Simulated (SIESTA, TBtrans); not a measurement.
# Green-function transport: 9 atomic layers of GaAs(001), As-terminated, between Pt(100) leads (relaxed at zero bias, lead layers held), part 3 of 3

A study of how the conductance of 9 atomic layers of GaAs(001), As-terminated, between Pt(100) leads (relaxed at zero bias, lead layers held) changes with the level of theory. The current runs along the third cell vector; the first and last atoms are layers of the leads.

SIESTA 5.4.2 and TBtrans 5.4.2; PBE, numerical atomic orbitals (DZP), PseudoDojo norm-conserving files converted to PSML; other levels are named step by step (the session's first sound run).

So far, conductance (G₀): step 5 (transmission at zero bias, case PBE, DZP, periodic) 0.138. Also open channels of the lead: step 5 4.12.

**7. T(E) at 0 V, case basis SZP**

This step: PBE, numerical atomic orbitals (SZP), PseudoDojo norm-conserving files converted to PSML; Hamiltonian of the periodic cell between leads' self-energies (TBtrans 5.4.2).

TBT.fdf

```
TS.Voltage 0 eV
TBT.HS DEV.TSHS
%block TBT.k
  14 0 0 0.0
  0 14 0 0.0
  0 0 1 0.0
%endblock TBT.k
%block TBT.Contour.line
  from -1.02 eV to 1.02 eV
  delta 0.04 eV
  method mid-rule
%endblock TBT.Contour.line
TBT.T.Bulk true
TBT.DOS.Gf true
TBT.T.Eig 0
TBT.Elecs.Eta 0.0001 eV
%include DEV.fdf
```

Started as:

```
$ OMP_NUM_THREADS=1 mpirun -n 4 tbtrans TBT.fdf > szp.tbt0.out
```

Output:

```text
[set-up: chosen lines alone; mixer, timer, moment and ruler lines and repeats of a warning are left out throughout]
                           *  WELCOME TO TBtrans  *
reinit: Reading from file TBT.fdf
reinit: System Label: DEV
tbt: Number of transport k-points = 100
tbt: Electronic temperature (reference)             =  300.0000 K
tbt: No applied bias
tbt:           >> Electrodes <<
tbt: >> Left
tbt:   Chemical shift                               =    0.000000 eV
tbt:   Electronic temperature                       =  300.000000 K
[...]
tbt:   Electronic temperature                       =  300.000000 K
tbt:   Electrode self-energy imaginary Eta          =  0.1000E-03 eV
ts:              >> TBtrans contour <<
 Left principal cell is perfect!
 Right principal cell is perfect!
Region (19): [A]-device
  [ 9 -- 27 ]
  [ 1 -- 8 ]
  [ 9 -- 14 ]
  [ 28 -- 35 ]
  [ 21 -- 27 ]
Region (4): [TRI] device region
tbt: [memory] sum of electrode and sparse: 8.945 MB
tbt: Estimated file size of DEV.TBT.nc: 9.095 MB
[...]
Currents (ensure entire Fermi function window):
Left -> Right, V [V] / I [A]:  0.00000     V /  0.00000     A
Left -> Right, V [V] / P [W]:  0.00000     V /  0.00000     W
```

It took 2.9 min on 4 MPI ranks of Arm Neoverse V1, shared host; peak memory 0.21 GiB.

This step gave:

| Property | Result |
| --- | --- |
| transmission at the Fermi level | 0.1286 |
| open channels of the lead | 4.175 |
| conductance | 0.1358 G₀ |
| conductance per area | 6.67e13 S/m² |

One spin. Transmission against energy, zero at the Fermi level:

```
energy (eV)  transmission
     -1.000        0.0940
     -0.920        0.0786
     -0.880        0.0741
     -0.800        0.0674
     -0.720        0.0700
     -0.640        0.0851
     -0.600        0.0878
     -0.520        0.0904
     -0.440         0.109
     -0.360         0.106
     -0.320         0.125
     -0.240         0.127
     -0.160         0.134
     -0.120         0.134
     -0.040         0.168
      0.000         0.129
      0.040         0.120
      0.120         0.146
      0.160         0.162
      0.240         0.139
      0.320         0.152
      0.360         0.115
      0.440         0.108
      0.520         0.112
      0.600         0.123
      0.640         0.129
      0.720         0.135
      0.800         0.159
      0.880         0.184
      0.920         0.186
      1.000         0.234
```

The conductance is 0.136 G0, 1.9 % under that of the case PBE, DZP, periodic. Per area that is a resistance of 0.0150 Ω µm².

**8. Levels compared**

This step: transmission of one junction over levels of basis, functional and code, with cost (SIESTA post-processed).

The levels are set side by side. They share one geometry, unless a row names other leads, so they differ by the settings that each row names.

Times from shared hosts. Ladder, by row:

```
             level  program  T at E_F, sum over listed spins  conductance (G0)  r.m.s. of T(E) from the first row  core-minutes, all zero-bias steps
PBE, DZP, periodic  TBtrans                           0.1294            0.1383                                  0                              97.09
         basis SZP  TBtrans                           0.1286            0.1358                            0.01088                               38.4
```

1e-10 stands for smaller values and for energies where a level's lead has no channel. Transmission against energy, zero at the Fermi level:

```
energy (eV)  PBE, DZP, periodic  basis SZP
     -1.000              0.0979     0.0940
     -0.920              0.0807     0.0786
     -0.880              0.0702     0.0741
     -0.800              0.0685     0.0674
     -0.720              0.0706     0.0700
     -0.640              0.0854     0.0851
     -0.600              0.0890     0.0878
     -0.520              0.0875     0.0904
     -0.440               0.110      0.109
     -0.360               0.109      0.106
     -0.320               0.128      0.125
     -0.240               0.127      0.127
     -0.160               0.135      0.134
     -0.120               0.136      0.134
     -0.040               0.168      0.168
      0.000               0.129      0.129
      0.040               0.127      0.120
      0.120               0.154      0.146
      0.160               0.166      0.162
      0.240               0.149      0.139
      0.320               0.167      0.152
      0.360               0.136      0.115
      0.440               0.120      0.108
      0.520               0.125      0.112
      0.600               0.139      0.123
      0.640               0.143      0.129
      0.720               0.147      0.135
      0.800               0.182      0.159
      0.880               0.206      0.184
      0.920               0.207      0.186
      1.000               0.260      0.234
```

**9. Outcome**

| Property | Result |
| --- | --- |
| conductance, PBE, DZP, periodic | 0.138 G₀ |
| conductance, basis SZP | 0.136 G₀ |
| largest force component left on a free atom in the relaxation shown, at its settings | 0.0883 eV/Å |

**Reading.** The conductance is 0.138 G0 by PBE, DZP, periodic and spans 0.136 (basis SZP) to 0.138 G0 (PBE, DZP, periodic) over the 2 levels of the ladder counted here; side tests aren't counted. So the choice hardly matters here. In the case PBE, DZP, periodic the junction passes 3.4 % of what the lead's channels allow. Among rungs that give a conductance the cost spans 38 to 97 core-minutes on shared hosts, where costs within about 30 % count as alike and the number of cycles enters too; among the ladder's rungs the cheapest within 10 % of the conductance by PBE, DZP, periodic is basis SZP, a match at the Fermi level that need not hold over the whole curve. In the case basis SZP T(E) doesn't run one way near the Fermi level; it lies from 0.12 to 0.17 within 0.08 eV. The transverse mesh and the energy step were not refined, so the conductance is not shown to be converged. The barrier is strained to the lead's lattice, with one termination and registry; semilocal functionals give it too small a gap. Spin-orbit coupling is left out. Of the session's 8 records, 1 is not shown: repeated electrode runs and relaxations, cycles of the same form as earlier ones, some side tests of settings, or summaries that rest on unsound runs.

[Logs are printed without paths, hosts, clocks, repeated set-up lines and the standing remarks that a program may print on its own settings, such as how far it seeks lower states.]

[Hosts, paths, dates, database ids (printed as entryN), source tags and the programs' standing remarks are cut or masked in the printed files.]

[The hand estimate by Mott's formula is printed only where it lies within 25 % of the full integral.]
